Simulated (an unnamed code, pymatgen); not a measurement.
**AlRu2N: diffraction from a script**

Aim: the powder lines of AlRu2N, from the structure by a short script. A made-up structure: cell and coordinates come from a PBE relaxation of a made-up starting structure.

Library: pymatgen 2026.9.24; kinematic powder X-ray diffraction, neutral independent atoms without anomalous dispersion, Lorentz-polarisation factor of an unpolarised beam without monochromator. For the neutron runs: kinematic powder neutron diffraction, constant wavelength, bound coherent scattering lengths of natural elements, Lorentz factor 1/(sin² θ cos θ), nuclear scattering alone.

## Run 1: Cu Kα1 X-rays, λ = 1.54056 Å

File run.py:

```python
from pymatgen.analysis.diffraction.xrd import XRDCalculator
from pymatgen.core import Lattice, Structure

s = Structure.from_spacegroup(
    "P6_3/mmc", Lattice.hexagonal(2.85764, 13.66216),
    ["Ru", "Al", "N"],
    [[2/3, 1/3, 0.90183],
     [1/3, 2/3, 0.75],
     [0, 0, 0]], tol=1e-3)
print(s.composition.formula, "|", len(s), "sites | density %.3f g/cm^3" % s.density)
calc = XRDCalculator(wavelength="CuKa1", debye_waller_factors={"Ru": 0.49, "Al": 0.75, "N": 0.89})
pat = calc.get_pattern(s, two_theta_range=(0, 105))
rows = sorted(zip(pat.y, pat.x, pat.d_hkls, pat.hkls), key=lambda r: -r[0])[:25]
print("the strongest lines\n     I   2theta       d  hkl")
for i, tt, d, hkls in rows:
    print("%6.1f %8.3f %7.4f  " % (i, tt, d) + " ".join("(" + " ".join(map(str, h["hkl"])) + ")x%d" % h["multiplicity"] for h in hkls))
```

```console
$ python run.py
```

```text
Al2 Ru4 N2 | 8 sites | density 8.357 g/cm^3
the strongest lines
     I   2theta       d  hkl
 100.0   41.494  2.1745  (1 0 -1 3)x12
  25.8   12.949  6.8311  (0 0 0 2)x2
  24.0   36.881  2.4352  (1 0 -1 1)x12
  22.9   26.067  3.4155  (0 0 0 4)x2
  20.9   36.269  2.4748  (1 0 -1 0)x6
  18.3   65.245  1.4288  (2 -1 -1 0)x6
  18.1   39.545  2.2770  (0 0 0 6)x2
  16.4   60.348  1.5325  (1 0 -1 7)x12
  13.8   54.734  1.6757  (1 0 -1 6)x12
  12.8   45.209  2.0040  (1 0 -1 4)x12
  12.6   79.055  1.2103  (2 -1 -1 6)x12
  12.3   80.342  1.1941  (2 0 -2 3)x12
   8.7   73.065  1.2940  (1 0 -1 9)x12
   7.4   71.517  1.3181  (2 -1 -1 4)x12
   7.2  102.534  0.9875  (2 -1 -1 10)x12
   4.6   94.964  1.0451  (2 0 -2 7)x12
   3.1   68.639  1.3662  (0 0 0 10)x2
   3.0   87.880  1.1101  (1 0 -1 11)x12
   2.9   90.223  1.0872  (2 0 -2 6)x12
   2.4   77.372  1.2324  (2 0 -2 1)x12
   2.1   80.184  1.1961  (1 0 -1 10)x12
   2.1   76.998  1.2374  (2 0 -2 0)x6
   1.7   82.920  1.1634  (2 0 -2 4)x12
   1.6   89.321  1.0959  (2 -1 -1 8)x12
   1.5   66.840  1.3986  (2 -1 -1 2)x12
```

Time and hardware: 1.4 s on 4 threads of AMD EPYC 7B13 (Zen 3) (shared host), peak memory 0.17 GiB.

25 lines are printed; the strongest is 103 at 41.49° (d = 2.175 Å).

## Run 2: neutrons of λ = 1.225 Å

Changes to run.py:

```diff
@@ -1 +1 @@
-from pymatgen.analysis.diffraction.xrd import XRDCalculator
+from pymatgen.analysis.diffraction.neutron import NDCalculator
@@ -11,2 +11,2 @@
-calc = XRDCalculator(wavelength="CuKa1", debye_waller_factors={"Ru": 0.49, "Al": 0.75, "N": 0.89})
-pat = calc.get_pattern(s, two_theta_range=(0, 105))
+calc = NDCalculator(wavelength=1.225)
+pat = calc.get_pattern(s, two_theta_range=(5, 80))
```

```console
$ python run.py
```

```text
Al2 Ru4 N2 | 8 sites | density 8.357 g/cm^3
the strongest lines
     I   2theta       d  hkl
 100.0   32.721  2.1745  (1 0 -1 3)x12
  82.4   42.880  1.6757  (1 0 -1 6)x12
  81.9   10.289  6.8311  (0 0 0 2)x2
  76.7   50.767  1.4288  (2 -1 -1 0)x6
  68.3   35.593  2.0040  (1 0 -1 4)x12
  46.2   76.674  0.9875  (2 -1 -1 10)x12
  40.5   30.524  2.3268  (1 0 -1 2)x12
  39.1   68.577  1.0872  (2 0 -2 6)x12
  34.5   67.963  1.0959  (2 -1 -1 8)x12
  33.7   61.720  1.1941  (2 0 -2 3)x12
  25.8   63.535  1.1634  (2 0 -2 4)x12
  22.8   51.947  1.3986  (2 -1 -1 2)x12
  22.1   56.503  1.2940  (1 0 -1 9)x12
  16.4   47.116  1.5325  (1 0 -1 7)x12
  13.9   79.376  0.9591  (2 0 -2 9)x12
  12.9   53.272  1.3662  (0 0 0 10)x2
  12.4   42.035  1.7078  (0 0 0 8)x2
  12.4   60.404  1.2176  (2 0 -2 2)x12
  10.9   66.977  1.1101  (1 0 -1 11)x12
   9.5   29.135  2.4352  (1 0 -1 1)x12
   9.3   78.571  0.9673  (1 0 -1 13)x12
   8.7   65.093  1.1385  (0 0 0 12)x2
   8.6   71.760  1.0451  (2 0 -2 7)x12
   7.6   51.667  1.4056  (1 0 -1 8)x12
   5.8   60.806  1.2103  (2 -1 -1 6)x12
```

Time and hardware: 1.4 s on 4 threads of AMD EPYC 7B13 (Zen 3) (shared host), peak memory 0.17 GiB.

25 lines are printed; the strongest is 103 at 32.72° (d = 2.175 Å).

**Reading.** The cell of run 1 is hexagonal, P6_3/mmc. In the true structure no condition holds for general hkl: the lattice is primitive. Further conditions: hhl: l=2n (conditions on zones mark glide planes, those on rows screw axes). Absences alone leave P31c, P-31c, P6_3mc, P-62c and P6_3/mmc; intensities must choose among them. pymatgen writes hexagonal indices with four numbers and prints one member of each family of equal d, which need not be the member that the centring allows; its multiplicities count absent members too.

[Logs are printed without paths, hosts, clocks, repeated set-up lines and the standing remarks that a program may print on its own settings, such as how far it seeks lower states.]

[A formula made up here can match a known compound.]
